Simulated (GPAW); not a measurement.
# Core-hole calculation of the Si K edge in diamond-type (Si)₁₋ₓ(Ge)ₓ at x = 0.75, part 3 of 3

Aim: the Si K edge in diamond-type (Si)₁₋ₓ(Ge)ₓ at x = 0.75, one member of a composition series.

GPAW 26.7.0; X-ray absorption from dipole matrix elements to empty bands, plane-wave PAW LDA.

So far. Step 5 (Spectrum with XCH, Si atom 1): Main maxima below 24 eV (height): 0.8 eV (1.53), 3.3 eV (2.07), 6.2 eV (1.37), 8.8 eV (1.14) and 19.8 eV (0.81). A K edge sees empty p states on the absorber. Step 5 (Spectrum with XCH, Si atom 1): The total-energy difference is 1843.71 eV. One term is added: -14.86 eV, since the hole is spin-paired here and a spin-polarised one costs that much less in the free atom (computed apart). The photon energy is then 1828.85 eV. The tabulated edge of the element is 1839 eV.

### 7. Spectrum with XCH, Ge atom 2

The holes are 7.9 Å apart. The excited electron is kept in the cell, where it fills the lowest empty states and screens the hole. After the field has converged, empty bands are computed with the density fixed and the dipole matrix elements are summed.

The absorber has 1 Si at 2.41 Å and 3 Ge at 2.44 Å (tetrahedral).

xas.py reads:

```python
import numpy as np
from ase import Atoms
from ase.parallel import parprint, paropen
from gpaw import GPAW, PW, FermiDirac, Mixer, MixerDif, setup_paths
from gpaw.test import gen
setup_paths.insert(0, '.')
gen('Ge', name='fch1s', xcname='LDA', corehole=(1, 0, 1), write_xml=True)
from gpaw.mpi import world
world.barrier()

atoms = Atoms('SiGe2SiGe9SiGeSi',
    cell=[[0, 5.60125, 5.60125],
     [5.60125, 0, 5.60125],
     [5.60125, 5.60125, 0]],
    scaled_positions=[[0.0033436, 0.0020475, 0.9943117],
     [0.1256192, 0.124125, 0.1222543],
     [0.0019112, 0.9991638, 0.5002588],
     [0.1234101, 0.122282, 0.6278788],
     [0.9949475, 0.5020491, 0.0006396],
     [0.1221305, 0.6299632, 0.1231311],
     [0.9949429, 0.496123, 0.5024748],
     [0.124123, 0.6228421, 0.6242602],
     [0.5034886, 0.9954841, 0.0035882],
     [0.6312593, 0.1227711, 0.1262085],
     [0.4971919, 0.9978645, 0.5055063],
     [0.6255959, 0.1254272, 0.6272258],
     [0.5014899, 0.5020556, 0.9976707],
     [0.6243168, 0.624714, 0.1243881],
     [0.5020334, 0.5033826, 0.4967486],
     [0.6230116, 0.6257247, 0.6256326]],
    pbc=True)
atoms.calc = calc = GPAW(legacy_gpaw=True, mode=PW(400, force_complex_dtype=True), xc='LDA', setups={1: 'fch1s'},
    kpts={'size': (3, 3, 3), 'gamma': True}, occupations=FermiDirac(0.1),
    charge=-1, mixer=Mixer(0.1, 5, 50), maxiter=150,
    convergence={'density': 0.0001, 'eigenstates': 1e-6}, txt='scf.txt')
energy = atoms.get_potential_energy() + calc.get_reference_energy()
ef = calc.get_fermi_level()
out = dict(energy=energy, fermi=ef, forces=atoms.get_forces().tolist())
parprint(f'all-electron energy {energy:.4f} eV, Fermi level {ef:.4f} eV')
ev = np.array([[calc.get_eigenvalues(k, s) for k in range(len(calc.get_ibz_k_points()))] for s in range(calc.get_number_of_spins())])
out['homo'], out['lumo'], out['counts'] = ev[ev < ef].max(), ev[ev > ef].min(), sorted(set((ev < ef).sum((0, 2)).tolist()))
out['filled'] = (ev[:, 0] < ef).sum(1).tolist()

from ase.units import Ha
from gpaw.xas import dipole_matrix_elements
nb = int(calc.get_number_of_electrons() / 2) + 180
top, nb = nb, nb + 8 + nb // 12
nscf = calc.fixed_density(kpts={'size': (4, 4, 4), 'gamma': True}, nbands=nb,
    convergence={'bands': top, 'eigenstates': 5e-3}, maxiter=60, txt='nscf.txt')
cell = atoms.cell.array
ops = [cell.T @ U.T @ np.linalg.inv(cell.T) for U in nscf.wfs.kd.symmetry.op_scc]
E = np.arange(-6, 30, 0.1)
fwhm = np.interp(E, [4, 25], [1.96, 3.5])
Y, X, zero, highest = 0, 0, 1e9, 1e9
for spin in range(nscf.get_number_of_spins()):
    wfs = nscf.wfs
    mine = wfs.bd.get_slice()  # this rank's bands
    A = dipole_matrix_elements(wfs.setups[1])
    eps = np.zeros((wfs.kd.nibzkpts, nb))
    d = np.zeros((3, A.shape[1], wfs.kd.nibzkpts, nb), complex)
    for kpt in wfs.kpt_u:
        if kpt.s == spin and 1 in kpt.P_ani:
            eps[kpt.k, mine] = kpt.eps_n * Ha
            d[:, :, kpt.k, mine] = (kpt.weight * wfs.nspins / 2) ** 0.5 * np.inner(A, kpt.P_ani[1])
    world.sum(eps)
    world.sum(d)
    T = np.einsum('amkn,bmkn->abkn', d, d.conj()).real
    T = sum(np.einsum('ai,ijkn,bj->abkn', R, T, R) for R in ops) / len(ops)
    empty = eps > ef
    zero, highest = min(zero, eps[empty].min()), min(highest, eps[:, top - 1].min())
    lines = [(eps, T, empty)] if spin == 0 else lines + [(eps, T, empty)]
for eps, T, empty in lines:
    f = np.einsum('aakn->akn', T).reshape(3, -1)
    x = eps.ravel() - zero
    w = np.interp(x, E, fwhm) / 2.35482
    g = np.exp(-0.5 * ((E[:, None] - x) / w) ** 2) / (w * (2 * np.pi) ** 0.5)
    Y = Y + (f * empty.ravel()) @ g.T
    X = X + (f * ~empty.ravel()) @ g.T
out.update(E=E.round(2).tolist(), xas=Y.tolist(), xes=X.tolist(), zero=zero, valid=highest - zero, nk=len(eps), nb=nb)
for i in range(0, len(E), 10):
    parprint(f'{E[i]:7.2f}', *(f'{v:10.3e}' for v in Y[:, i]))
import json
with paropen('out.json', 'w') as f:
    json.dump(out, f)
```

The run is started by

```bash
> OMP_NUM_THREADS=1 mpirun -n 4 gpaw python xas.py
```

Numbers of over 12 decimals in the logs are rounded to 6 here.

The log of the run:

```text
Input parameters:
  charge: -1
  convergence: {density: 0.0001,
                eigenstates: 1e-06}
  kpts: {gamma: True,
         size: (3, 3, 3)}
  maxiter: 150
  mixer: {backend: pulay,
          beta: 0.1,
          method: separate,
          nmaxold: 5,
          weight: 50}
  mode: {ecut: 400.0,
         force_complex_dtype: True,
         name: pw}
  occupations: {fixmagmom: False,
[...]
*p    :     0.500818
*d    :     0.000000
--------------------------------

Diagonalizing with gridspacing h=0.050

state   all-electron     PAW
-------------------------------
4s:      -0.854104    -0.854489
4p:      -0.499182    -0.499521
*d:                   -0.122195
*f:                   -0.020524
-------------------------------
all-electron energy -704617.0955 eV, Fermi level 5.9370 eV
[...]
28.00  1.167e-07  1.161e-07  1.153e-07
  29.00  9.884e-08  9.792e-08  9.679e-08
[key lines of the parts left out:]
Converged after 16 iterations.
Dipole moment: (-24.389369, -24.415015, -23.439997) |e|*Ang
Free energy:    -94.861068
Fermi level: 5.93700
```

Run time: 3.8 min. Hardware: 4 MPI ranks of Intel Xeon Platinum 8488C (Sapphire Rapids), shared host; peak memory 0.7 GiB.

The Ge K spectrum, Ge atom 2, excited-electron core hole (neutral cell) (energy from the lowest empty level; intensity scaled to a mean of 1 over the first 20 eV):

| E (eV) | isotropic | ε ∥ x | ε ∥ z |
| --- | --- | --- | --- |
| -2.0 | 0.01 | 0.01 | 0.01 |
| -1.5 | 0.03 | 0.03 | 0.03 |
| -1.0 | 0.10 | 0.10 | 0.12 |
| -0.5 | 0.27 | 0.26 | 0.30 |
| 0.0 | 0.54 | 0.53 | 0.57 |
| 0.5 | 0.83 | 0.82 | 0.86 |
| 1.0 | 1.07 | 1.06 | 1.09 |
| 1.5 | 1.21 | 1.22 | 1.20 |
| 2.0 | 1.31 | 1.34 | 1.27 |
| 2.5 | 1.43 | 1.47 | 1.37 |
| 3.0 | 1.56 | 1.60 | 1.47 |
| 3.5 | 1.59 | 1.62 | 1.52 |
| 4.0 | 1.49 | 1.50 | 1.46 |
| 4.5 | 1.31 | 1.29 | 1.32 |
| 5.0 | 1.14 | 1.12 | 1.18 |
| 5.5 | 1.08 | 1.06 | 1.11 |
| 6.0 | 1.09 | 1.07 | 1.12 |
| 6.5 | 1.09 | 1.07 | 1.13 |
| 7.0 | 1.06 | 1.03 | 1.10 |
| 7.5 | 1.00 | 0.98 | 1.04 |
| 8.0 | 0.98 | 0.97 | 1.01 |
| 8.5 | 1.01 | 1.00 | 1.03 |
| 9.0 | 1.05 | 1.05 | 1.05 |
| 9.5 | 1.08 | 1.08 | 1.07 |
| 10.0 | 1.09 | 1.10 | 1.08 |
| 10.5 | 1.09 | 1.10 | 1.08 |
| 11.0 | 1.08 | 1.08 | 1.07 |
| 11.5 | 1.05 | 1.06 | 1.03 |
| 12.0 | 1.01 | 1.02 | 0.98 |
| 12.5 | 0.94 | 0.96 | 0.91 |
| 13.0 | 0.87 | 0.89 | 0.84 |
| 13.5 | 0.80 | 0.81 | 0.77 |
| 14.0 | 0.74 | 0.75 | 0.71 |
| 14.5 | 0.70 | 0.71 | 0.66 |
| 15.0 | 0.68 | 0.70 | 0.64 |
| 15.5 | 0.69 | 0.72 | 0.64 |
| 16.0 | 0.72 | 0.74 | 0.66 |
| 16.5 | 0.75 | 0.77 | 0.70 |
| 17.0 | 0.77 | 0.79 | 0.74 |
| 17.5 | 0.78 | 0.78 | 0.78 |
| 18.0 | 0.78 | 0.76 | 0.81 |
| 18.5 | 0.77 | 0.74 | 0.81 |
| 19.0 | 0.75 | 0.73 | 0.80 |
| 19.5 | 0.75 | 0.73 | 0.78 |
| 20.0 | 0.74 | 0.73 | 0.77 |
| 20.5 | 0.74 | 0.74 | 0.76 |
| 21.0 | 0.74 | 0.74 | 0.76 |
| 21.5 | 0.74 | 0.73 | 0.76 |
| 22.0 | 0.74 | 0.73 | 0.76 |
| 22.5 | 0.74 | 0.72 | 0.76 |
| 23.0 | 0.74 | 0.73 | 0.77 |
| 23.5 | 0.76 | 0.75 | 0.78 |
| 24.0 | 0.79 | 0.78 | 0.80 |
| 24.5 | 0.83 | 0.82 | 0.83 |
| 25.0 | 0.87 | 0.87 | 0.87 |
| 25.5 | 0.91 | 0.92 | 0.91 |
| 26.0 | 0.94 | 0.94 | 0.93 |

Main maxima below 25 eV (height): 3.4 eV (1.60), 10.2 eV (1.09) and 17.6 eV (0.78). 

The energy difference (zero at 11117 eV) isn't read as a photon energy: for so heavy an absorber the terms left out (the hole's spin, the functional's error) amount to tens of eV or more.

### 8. Summary of results

| Item | Value |
| --- | --- |
| absorber and edge | Si K, atom 1 of the ground-state input (counted from 1) |
| surroundings | 1 Si at 2.37 Å and 3 Ge at 2.41 Å (tetrahedral) |
| highest intensity below 16 eV | 3.3 eV above the zero, height 2.07 |
| photon energy of the zero, with the added terms | 1828.8 eV (raw 1843.7 eV; LDA puts this hole about 8 eV below PBE, itself good to a few eV) |

In words: The Si K edge of atom 1, with 1 Si at 2.37 Å and 3 Ge at 2.41 Å (tetrahedral), has its highest intensity of the first 16 eV at 3.3 eV above the zero, near 1832 eV in photon energy (LDA puts this hole about 8 eV below PBE, itself good to a few eV), 2.1 times the mean level of the first 20 eV (Gaussian full width 0.9 eV up to 4 eV, rising linearly to 3.5 eV at 25 eV). The cell shows no gap over 0.35 eV; the host's own band filling, the defect's levels or the functional may be the cause. The mesh is coarse (0.24 Å⁻¹ between points), so small maxima may be mesh ripples.

[Banner, clock and machine lines of the logs are left out without a mark of their own.]

[Logs are printed without paths, hosts, clocks, repeated set-up lines and the standing remarks that a program may print on its own settings, such as how far it seeks lower states.]

[Hosts, paths, dates, database ids (printed as entryN), source tags and the programs' standing remarks are cut or masked in the printed files.]

[Lists of maxima count a maximum above −3 eV only where it reaches 4 % of the highest in the window and stands out from its surroundings by 2 % of it (1.5 % where it reaches 55 %); shoulders and weaker maxima are passed over, and of the rest the first, up to two pre-edge ones and the few strongest are named.]
